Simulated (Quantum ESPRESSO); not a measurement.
# Thickness dependence of 2H-WTe2, part 5 of 8

Wanted: polarisability and band edges of 2H-WTe2, layer by layer.

Quantum ESPRESSO 7.5; plane-wave DFT, PBE, GBRV ultrasoft pseudopotentials.

So far. Step 7 (Electrostatic potential, 1 layer): The slope in the vacuum is 0.100 eV/Å for an applied 0.10 V/Å, as it should be. Step 8 (Bands along a path, 1 layer: no field): Along this path the valence top lies at K and the conduction bottom at K.

**10. SCF with pw.x, 1 layer: spin-orbit coupling**

Spin-orbit coupling needs fully relativistic files and spinor wave functions.

Level of this step: plane-wave DFT, PBE, PseudoDojo fully relativistic norm-conserving pseudopotentials (Quantum ESPRESSO 7.5).

n1.soc.in

```
&control
  prefix = 'n1.soc'
  outdir = './out'
  pseudo_dir = './pseudo'
  calculation = 'scf'
  tprnfor = .true.
/
&system
  ibrav = 0
  nat = 3
  ntyp = 2
  ecutwfc = 68
  ecutrho = 272
  occupations = 'smearing'
  smearing = 'fd'
  degauss = 0.004
  noncolin = .true.
  lspinorb = .true.
  nbnd = 54
/
&electrons
  conv_thr = 1e-07
  mixing_beta = 0.4
  electron_maxstep = 120
  mixing_mode = 'local-TF'
/
ATOMIC_SPECIES
  Te  127.6000  Te.dojo-fr-pbe-0.4-standard.upf
  W   183.8400  W.dojo-fr-pbe-0.4-standard.upf
CELL_PARAMETERS angstrom
  3.52284876700000 0.00000000000000 0.00000000000000
  -1.76142438400000 3.05087652600000 0.00000000000000
  0.00000000000000 0.00000000000000 20.98363184400000
ATOMIC_POSITIONS crystal
  Te  0.333333333300 0.666666666700 0.412890705700
  W   0.000000000000 0.000000000000 0.500000000000
  Te  0.333333333300 0.666666666700 0.587109294300
K_POINTS automatic
  12 12 1 0 0 0
```

Launch:

```bash
$ OMP_NUM_THREADS=1 mpirun -n 8 pw.x -nk 8 -in n1.soc.in > n1.soc.out
```

The program printed:

```text
[banner, memory and clock lines left out]
Program PWSCF v.7.5 starts
[citation notice left out]

[...]
Message from routine setup:
[...]
bravais-lattice index     =            0
     lattice parameter (alat)  =       6.6572  a.u.
     unit-cell volume          =    1521.9342 (a.u.)^3
     number of atoms/cell      =            3
     number of atomic types    =            2
     number of electrons       =        46.00
     number of Kohn-Sham states=           54
     kinetic-energy cutoff     =      68.0000  Ry
     charge density cutoff     =     272.0000  Ry
     scf convergence threshold =      1.0E-07
     mixing beta               =       0.4000
     number of iterations used =            8  local-TF  mixing
     Exchange-correlation= PBE
                           (   1   4   3   4   0   0   0)
     Non magnetic calculation with spin-orbit

[...]
PseudoPot. # 1 for Te read from file:
     ./pseudo/Te.dojo-fr-pbe-0.4-standard.upf
     Pseudo is Norm-conserving + core correction, Zval = 16.0
     Generated using ONCVPSP code by D. R. Hamann
     Using radial grid of 1324 points, 10 beta functions with:
                l(1) =   0
                l(2) =   0
                l(3) =   1
                l(4) =   1
                l(5) =   1
                l(6) =   1
                l(7) =   2
                l(8) =   2
                l(9) =   2
               l(10) =   2

     PseudoPot. # 2 for W  read from file:
     ./pseudo/W.dojo-fr-pbe-0.4-standard.upf
     Pseudo is Norm-conserving + core correction, Zval = 14.0
     Generated using ONCVPSP code by D. R. Hamann
     Using radial grid of 1396 points, 14 beta functions with:
                l(1) =   0
                l(2) =   0
                l(3) =   1
                l(4) =   1
                l(5) =   1
                l(6) =   1
                l(7) =   2
                l(8) =   2
                l(9) =   2
               l(10) =   2
               l(11) =   3
               l(12) =   3
               l(13) =   3
               l(14) =   3

     atomic species   valence    mass     pseudopotential
     Te               16.00   127.60000     Te( 1.00)
     W                14.00   183.84000     W ( 1.00)

     12 Sym. Ops. (no inversion) found

[...]
number of k points=    19  Fermi-Dirac smearing, width (Ry)=  0.0040
[...]
Dense  grid:   115355 G-vectors     FFT dimensions: (  36,  36, 216)

     Initial potential from superposition of free atoms

     starting charge      45.9990, renormalised to      46.0000

     negative rho (up, down):  9.124E-05 0.000E+00
     Starting wfcs are   56 randomized atomic wfcs

     per-process dynamical memory:   232.9 Mb

     Self-consistent Calculation

     iteration #  1     ecut=    68.00 Ry     beta= 0.40
     Davidson diagonalization with overlap
     ethr =  1.00E-02,  avg # of iterations =  2.2

     Threshold (ethr) on eigenvalues was too large:
     Diagonalizing with lowered threshold

     Davidson diagonalization with overlap
     ethr =  2.80E-04,  avg # of iterations =  3.6

     negative rho (up, down):  1.138E-08 0.000E+00

     total energy              =    -571.26050023 Ry
     estimated scf accuracy    <       0.16083712 Ry

     iteration #  2     ecut=    68.00 Ry     beta= 0.40
[...]
total energy              =    -571.24013498 Ry
     estimated scf accuracy    <       0.08538363 Ry

     iteration #  3     ecut=    68.00 Ry     beta= 0.40
[...]
total energy              =    -571.24727729 Ry
     estimated scf accuracy    <       0.00744582 Ry

     iteration #  4     ecut=    68.00 Ry     beta= 0.40
[...]
total energy              =    -571.24732624 Ry
     estimated scf accuracy    <       0.00442113 Ry

     iteration #  5     ecut=    68.00 Ry     beta= 0.40
[...]
total energy              =    -571.24697630 Ry
     estimated scf accuracy    <       0.00175550 Ry

     iteration #  6     ecut=    68.00 Ry     beta= 0.40
[...]
total energy              =    -571.24695432 Ry
     estimated scf accuracy    <       0.00120248 Ry

[...]
iteration # 11     ecut=    68.00 Ry     beta= 0.40
[...]
negative rho (up, down):  1.571E-05 0.000E+00

[...]
total energy              =    -571.24706337 Ry
     estimated scf accuracy    <       0.00000226 Ry

     iteration # 12     ecut=    68.00 Ry     beta= 0.40
[...]
negative rho (up, down):  2.572E-05 0.000E+00

[...]
total energy              =    -571.24706413 Ry
     estimated scf accuracy    <       0.00000069 Ry

     iteration # 13     ecut=    68.00 Ry     beta= 0.40
[...]
negative rho (up, down):  4.254E-06 0.000E+00

[...]
total energy              =    -571.24706450 Ry
     estimated scf accuracy    <       0.00000053 Ry

     iteration # 14     ecut=    68.00 Ry     beta= 0.40
[...]
End of self-consistent calculation

          k = 0.0000 0.0000 0.0000 ( 14379 PWs)   bands (ev):

   -72.4885 -72.4885 -43.9008 -43.9008 -36.2452 -36.2452 -36.2386 -36.2386
   -36.1946 -36.1946 -36.1939 -36.1939 -34.7941 -34.7941 -34.7858 -34.7858
   -34.7782 -34.7782 -34.7438 -34.7438 -34.7297 -34.7297 -34.7284 -34.7284
   -34.1347 -34.1347 -34.0468 -34.0468 -11.8377 -11.8377 -10.6905 -10.6905
    -4.4182  -4.4182  -1.0245  -1.0245  -0.6272  -0.6272  -0.3242  -0.3242
     0.0221   0.0221   0.6538   0.6538   0.8357   0.8357   4.0166   4.0166
     4.3868   4.3868   4.6932   4.6932   4.9337   4.9337

          k = 0.0000 0.0962 0.0000 ( 14393 PWs)   bands (ev):

   -72.4883 -72.4883 -43.9021 -43.9021 -36.2445 -36.2445 -36.2386 -36.2386
   -36.1958 -36.1958 -36.1932 -36.1932 -34.7945 -34.7945 -34.7848 -34.7848
   -34.7778 -34.7778 -34.7449 -34.7449 -34.7299 -34.7299 -34.7278 -34.7278
   -34.1325 -34.1325 -34.0531 -34.0531 -11.7346 -11.7346 -10.6226 -10.6226
    -4.3002  -4.3002  -1.1427  -1.1427  -0.7819  -0.7819  -0.3877  -0.3877
    -0.0024  -0.0024   0.5388   0.5388   0.8128   0.8128   3.8716   3.8716
     3.9778   3.9778   4.4699   4.4699   4.6632   4.6632

[...]
the Fermi energy is     1.9249 ev

!    total energy              =    -571.24706446 Ry
     estimated scf accuracy    <       0.00000001 Ry
     smearing contrib. (-TS)   =      -0.00000074 Ry
     internal energy E=F+TS    =    -571.24706372 Ry

     The total energy is F=E-TS. E is the sum of the following terms:
     one-electron contribution =   -2662.60005691 Ry
     hartree contribution      =    1331.09898921 Ry
     xc contribution           =    -131.74363651 Ry
     ewald contribution        =     891.99764049 Ry

     convergence has been achieved in  14 iterations

     Forces acting on atoms (cartesian axes, Ry/au):

     atom    1 type  1   force =     0.00000000   -0.00000000   -0.00440591
     atom    2 type  2   force =     0.00000000    0.00000000    0.00000000
     atom    3 type  1   force =     0.00000000   -0.00000000    0.00440591

     Total force =     0.006231     Total SCF correction =     0.000256

[...]
```

Run time: 2.8 min. Hardware: 8 MPI ranks of Arm Neoverse V1, shared host; peak memory 3.1 GiB.

Numbers from this step:

```
free energy                          : -7772.2123 eV
Fermi energy                         : 1.925 eV
valence top, on the run's zero       : 1.524 eV
conduction bottom, on the run's zero : 2.370 eV
gap by band count                    : 0.8468 eV
```

**11. Potential by pp.x, 1 layer**

n1.soc.pot.in

```
&inputpp
  prefix = 'n1.soc'
  outdir = './out'
  filplot = 'n1.soc.pot.dat'
  plot_num = 11
/
```

Launch:

```bash
$ OMP_NUM_THREADS=1 mpirun -n 8 pp.x -in n1.soc.pot.in > n1.soc.pot.out
```

The program printed:

```text
[banner, memory and clock lines left out]
Program POST-PROC v.7.5 starts
[citation notice left out]

[...]
./out/n1.soc.save/

[...]
Calling punch_plot, plot_num =  11
     Writing data to file  n1.soc.pot.dat
     Message from routine chdens:
     namelist plot not found or invalid, exiting
```

It took 0.89 s on 8 MPI ranks; peak memory 0.11 GiB.

Numbers from this step:

```
potential in the middle of the vacuum, over the valence top : 4.381 eV
```

Electrostatic potential energy of an electron; zero at the highest filled level of the SCF mesh. Table of potential energy, planar mean by z:

z (Å), potential energy, planar mean (eV) and a bar from the least value:
```
      0.0        4.4 ##############################
      0.5        4.4 ##############################
      1.0        4.4 ##############################
      1.5        4.4 ##############################
      2.0        4.4 ##############################
      2.5        4.4 ##############################
      3.0        4.4 ##############################
      3.5        4.4 ##############################
      4.0        4.4 ##############################
      4.5        4.4 ##############################
      5.0        4.4 ##############################
      5.5        4.4 ##############################
      6.0        4.3 ##############################
      6.5        4.2 ##############################
      7.0        3.7 #############################
      7.5        1.8 ############################
      8.0       -5.2 ######################
      8.5      -15.0 #############
      9.0      -12.7 ###############
      9.5       -5.1 ######################
     10.0      -12.1 ###############
     10.5      -29.4 
     11.0      -11.6 ################
     11.5       -5.2 #####################
     12.0      -13.0 ###############
     12.5      -14.8 #############
     13.0       -4.8 ######################
     13.5        1.9 ############################
     14.0        3.8 #############################
     14.5        4.2 ##############################
     15.0        4.3 ##############################
     15.5        4.4 ##############################
     16.0        4.4 ##############################
     16.5        4.4 ##############################
     17.0        4.4 ##############################
     17.5        4.4 ##############################
     18.0        4.4 ##############################
     18.5        4.4 ##############################
     19.0        4.4 ##############################
     19.5        4.4 ##############################
     20.0        4.4 ##############################
     20.5        4.4 ##############################
```

**12. Bands along a path, 1 layer: spin-orbit coupling**

n1.soc.bands.in

```
&control
  prefix = 'n1.soc.bands'
  outdir = './out'
  pseudo_dir = './pseudo'
  calculation = 'bands'
/
&system
  ibrav = 0
  nat = 3
  ntyp = 2
  ecutwfc = 68
  ecutrho = 272
  occupations = 'smearing'
  smearing = 'fd'
  degauss = 0.004
  noncolin = .true.
  lspinorb = .true.
  nbnd = 54
/
&electrons
  conv_thr = 1e-07
  mixing_beta = 0.4
  electron_maxstep = 120
  mixing_mode = 'local-TF'
/
ATOMIC_SPECIES
  Te  127.6000  Te.dojo-fr-pbe-0.4-standard.upf
  W   183.8400  W.dojo-fr-pbe-0.4-standard.upf
CELL_PARAMETERS angstrom
  3.52284876700000 0.00000000000000 0.00000000000000
  -1.76142438400000 3.05087652600000 0.00000000000000
  0.00000000000000 0.00000000000000 20.98363184400000
ATOMIC_POSITIONS crystal
  Te  0.333333333300 0.666666666700 0.412890705700
  W   0.000000000000 0.000000000000 0.500000000000
  Te  0.333333333300 0.666666666700 0.587109294300
K_POINTS crystal_b
4
  0.0000000000 0.0000000000 0.0000000000 12
  0.5000000000 0.0000000000 0.0000000000 12
  0.3333333333 0.3333333333 0.0000000000 12
  0.0000000000 0.0000000000 0.0000000000 1
```

Launch:

```bash
$ cp -r out/n1.soc.save out/n1.soc.bands.save
$ cp out/n1.soc.xml out/n1.soc.bands.xml
$ OMP_NUM_THREADS=1 mpirun -n 8 pw.x -nk 8 -in n1.soc.bands.in > n1.soc.bands.out
```

The program printed:

```text
[banner, memory and clock lines left out]
Program PWSCF v.7.5 starts
[citation notice left out]

[...]
Message from routine setup:
[...]
bravais-lattice index     =            0
     lattice parameter (alat)  =       6.6572  a.u.
     unit-cell volume          =    1521.9342 (a.u.)^3
     number of atoms/cell      =            3
     number of atomic types    =            2
     number of electrons       =        46.00
     number of Kohn-Sham states=           54
     kinetic-energy cutoff     =      68.0000  Ry
     charge density cutoff     =     272.0000  Ry
     Exchange-correlation= PBE
                           (   1   4   3   4   0   0   0)
     Non magnetic calculation with spin-orbit

[...]
PseudoPot. # 1 for Te read from file:
     ./pseudo/Te.dojo-fr-pbe-0.4-standard.upf
     Pseudo is Norm-conserving + core correction, Zval = 16.0
     Generated using ONCVPSP code by D. R. Hamann
     Using radial grid of 1324 points, 10 beta functions with:
                l(1) =   0
                l(2) =   0
                l(3) =   1
                l(4) =   1
                l(5) =   1
                l(6) =   1
                l(7) =   2
                l(8) =   2
                l(9) =   2
               l(10) =   2

     PseudoPot. # 2 for W  read from file:
     ./pseudo/W.dojo-fr-pbe-0.4-standard.upf
     Pseudo is Norm-conserving + core correction, Zval = 14.0
     Generated using ONCVPSP code by D. R. Hamann
     Using radial grid of 1396 points, 14 beta functions with:
                l(1) =   0
                l(2) =   0
                l(3) =   1
                l(4) =   1
                l(5) =   1
                l(6) =   1
                l(7) =   2
                l(8) =   2
                l(9) =   2
               l(10) =   2
               l(11) =   3
               l(12) =   3
               l(13) =   3
               l(14) =   3

     atomic species   valence    mass     pseudopotential
     Te               16.00   127.60000     Te( 1.00)
     W                14.00   183.84000     W ( 1.00)

     12 Sym. Ops. (no inversion) found

[...]
number of k points=    37  Fermi-Dirac smearing, width (Ry)=  0.0040
[...]
Dense  grid:   115355 G-vectors     FFT dimensions: (  36,  36, 216)

     The potential is recalculated from file :
     ./out/n1.soc.bands.save/charge-density

     Starting wfcs are   56 randomized atomic wfcs

     Band Structure Calculation
     Davidson diagonalization with overlap

     ethr =  2.17E-10,  avg # of iterations = 40.2

     End of band structure calculation

          k = 0.0000 0.0000 0.0000 ( 14379 PWs)   bands (ev):

   -72.4907 -72.4907 -43.9028 -43.9028 -36.2446 -36.2446 -36.2380 -36.2380
   -36.1940 -36.1940 -36.1933 -36.1933 -34.7935 -34.7935 -34.7852 -34.7852
   -34.7777 -34.7777 -34.7433 -34.7433 -34.7291 -34.7291 -34.7278 -34.7278
   -34.1365 -34.1365 -34.0486 -34.0486 -11.8376 -11.8376 -10.6903 -10.6903
    -4.4184  -4.4184  -1.0245  -1.0245  -0.6282  -0.6282  -0.3249  -0.3249
     0.0214   0.0214   0.6530   0.6530   0.8350   0.8350   4.0164   4.0164
     4.3865   4.3865   4.6931   4.6931   4.9335   4.9335

          k = 0.0417 0.0241 0.0000 ( 14391 PWs)   bands (ev):

   -72.4906 -72.4906 -43.9032 -43.9032 -36.2444 -36.2444 -36.2380 -36.2380
   -36.1944 -36.1944 -36.1930 -36.1930 -34.7936 -34.7936 -34.7850 -34.7850
   -34.7776 -34.7776 -34.7435 -34.7435 -34.7292 -34.7292 -34.7276 -34.7276
   -34.1359 -34.1359 -34.0502 -34.0502 -11.8117 -11.8117 -10.6733 -10.6733
    -4.3887  -4.3887  -1.0532  -1.0532  -0.6545  -0.6545  -0.3588  -0.3588
     0.0205   0.0205   0.6224   0.6224   0.8305   0.8305   3.9887   3.9887
     4.2781   4.2781   4.6261   4.6261   4.7935   4.7935

[...]
```

The job ended after 2.2 min (8 MPI ranks; peak memory 2 GiB).

Read from the output:

- valence top, on the run's zero: 1.523 eV
- conduction bottom, on the run's zero: 2.369 eV
- gap by band count: 0.8465 eV

Band numbers count within the set of bands kept for display. The electronic bands at the labelled points (eV, zero at the highest filled level of the SCF mesh; v1 is the highest filled band, c1 the lowest empty one):

```
  point     v4     v3     v2     v1    c1    c2    c3    c4
      Γ  -0.87  -0.87  -0.69  -0.69  2.49  2.49  2.86  2.86
halfway  -1.33  -1.33  -1.08  -1.08  1.30  1.30  1.95  1.95
      M  -1.29  -1.29  -0.66  -0.66  1.46  1.46  1.89  1.89
halfway  -2.10  -2.10  -0.75  -0.36  1.29  1.48  1.85  2.21
      K  -2.28  -2.20  -0.48   0.00  0.85  0.91  1.76  1.79
halfway  -1.62  -1.21  -0.94  -0.68  1.01  1.10  1.71  1.72
      Γ  -0.87  -0.87  -0.69  -0.69  2.49  2.49  2.86  2.86
```

Along this path the valence top lies at K and the conduction bottom at K.

[end of part 5 of 8]

[Logs are printed without paths, hosts, clocks, repeated set-up lines and the standing remarks that a program may print on its own settings, such as how far it seeks lower states.]

[Hosts, paths, dates, database ids (printed as entryN), source tags and the programs' standing remarks are cut or masked in the printed files.]

[Maps of the electrostatic potential energy from the unnamed code leave out the sawtooth potential of an applied field or a dipole correction, so their vacuum need not be flat; planar profiles and work functions include it.]
